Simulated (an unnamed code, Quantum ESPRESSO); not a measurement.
# 1T-PbI2, 1 layer: the gap on the mesh at a withheld member of a series

Method. Quantum ESPRESSO 7.5, PBE, SG15 norm-conserving. Cell and atoms are relaxed under PBE (GBRV files) and held. Screened hybrids with norm-conserving files, screening 0.106 per bohr, fixed occupations, a 9×9×1 mesh with exchange on 3×3×1 q points. Levels count from the potential in the middle of the vacuum. The series steps the share of short-range exact exchange (0.25 is HSE06, 0 is PBE).

```tsv
share of short-range exact exchange	gap on the mesh (eV)
0	2.515
0.1	2.826
0.15	2.987
0.2	3.151
0.25	3.319
0.3	3.490
```

One more run was made and is withheld. What is the gap on the mesh at 0.4?

**Worked estimate.** The rows at 0.25 and 0.3 give a slope of (3.490 − (3.319))/(0.3 − (0.25)) = 3.42, so a straight line gives 3.832 eV. A parabola through these and the row at 0.2 gives 3.841 eV.

What the calculation gave: 3.843 eV. The line misses by −0.011 and the parabola by −0.002 eV. Both misses are under 5 % of the step from the nearer row.

**Limits.** Gaps are those of the mesh; no spin-orbit coupling; the q mesh was not tested; the geometry stays that of PBE.

Wall times in the study that this comes from, which may hold more runs than are used here (PbI2, 3 atoms), all on 8 MPI ranks of Arm Neoverse V2, shared host:

| program | run | level | k-mesh | cutoff | runs | wall time |
| --- | --- | --- | --- | --- | --- | --- |
| Quantum ESPRESSO's pw.x | SCF | PBE | 9×9×1 | 60 Ry | 1 | 13 s |
| Quantum ESPRESSO's pp.x | post-processing | PBE | – | – | 1 | 0.77 s |
| Quantum ESPRESSO's pw.x | SCF | screened hybrid | 9×9×1 | 60 Ry | 5 | 80 s to 2.1 min each |
| Quantum ESPRESSO's pp.x | post-processing | screened hybrid | – | – | 5 | 0.74 to 0.86 s each |
| Quantum ESPRESSO's pw.x | SCF | HSE06 | 9×9×1 | 60 Ry | 1 | 1.7 min |
| Quantum ESPRESSO's pp.x | post-processing | HSE06 | – | – | 1 | 0.77 s |

Each time is that of one step. Some steps read the files of earlier runs, which need not all be listed here.

[Logs are printed without paths, hosts, clocks, repeated set-up lines and the standing remarks that a program may print on its own settings, such as how far it seeks lower states.]
